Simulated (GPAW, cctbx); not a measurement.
# What do these deviations say about the bonding?

Mg3As, Pm-3m (no. 221), a = 4.3362 Å, b = 4.3362 Å, c = 4.3362 Å, α = 90.00°, β = 90.00°, γ = 90.00°.

```
atom  mult.  x    y    z
 As1      1  0    0    0
 Mg1      3  0  1/2  1/2
```

The cell comes from substitution in a known structure type and wasn't matched to any measured phase.

Absolute values of the static structure factors of the conventional cell from DFT (PBE, GPAW) against free spherical atoms, in electrons:

| hkl | d (Å) | free atoms | crystal |
| --- | --- | --- | --- |
| 010 | 4.336 | 19.64 | 19.75 |
| 011 | 3.066 | 18.46 | 18.68 |
| 111 | 2.503 | 52.44 | 52.22 |
| 020 | 2.168 | 49.99 | 49.78 |
| 021 | 1.939 | 16.14 | 16.06 |
| 121 | 1.770 | 15.62 | 15.55 |
| 022 | 1.533 | 43.12 | 43.18 |
| 122 | 1.445 | 14.41 | 14.40 |
| 030 | 1.445 | 14.41 | 14.39 |
| 031 | 1.371 | 14.09 | 14.06 |

**Question.** Which way does charge move, and which reflections show it best?

Project each element's phase sum on the total phase. At low angle |F| should rise if density moves to atoms that scatter in phase and fall if it moves to atoms that scatter against it.

| hkl | As in phase | Mg in phase | change (e) | (%) |
| --- | --- | --- | --- | --- |
| 010 | +1.0 | -1.0 | +0.11 | +0.6 |
| 011 | +1.0 | -1.0 | +0.22 | +1.2 |
| 111 | +1.0 | +3.0 | -0.23 | -0.4 |
| 020 | +1.0 | +3.0 | -0.21 | -0.4 |
| 021 | +1.0 | -1.0 | -0.09 | -0.5 |
| 121 | +1.0 | -1.0 | -0.07 | -0.4 |
| 022 | +1.0 | +3.0 | +0.06 | +0.1 |
| 122 | +1.0 | -1.0 | -0.01 | -0.1 |

Low-angle reflections that set elements apart and change by more than 0.05 e: 010, 011, 021 and 121. The real-space density gives Voronoi charges As -0.29, Mg +0.10 e. The signs that these charges predict hold for 010 and 011 and fail for 021 and 121, so the simple rule can't give the direction here. The reflections see the density near the nuclei and the atoms' change of size and shape; Voronoi cells count what crosses the midplanes.

Wall times of the underlying runs (Mg3As), on shared hosts:

| program | run | level | atoms | k-mesh | cutoff | hardware | wall time |
| --- | --- | --- | --- | --- | --- | --- | --- |
| GPAW | relaxation | PBE | 4 | 4×4×4 | 570 eV | 4 MPI ranks of Arm Neoverse V2 | 9.8 s |
| GPAW | SCF and density | PBE | 4 | 6×6×6 | 450 eV | 4 MPI ranks of Arm Neoverse V2 | 6.6 s |
| cctbx | structure factors | – | – | – | – | 1 thread of Arm Neoverse V2 | 0.22 s |

Each time is that of one step. Some steps read the files of earlier runs, which need not all be listed here.

[Outputs are excerpts: Python notices, other lines and further rows are left out; steps that failed or that the build refused (PBEsol, TPSS) are not shown.]

[Logs are printed without paths, hosts, clocks, repeated set-up lines and the standing remarks that a program may print on its own settings, such as how far it seeks lower states.]
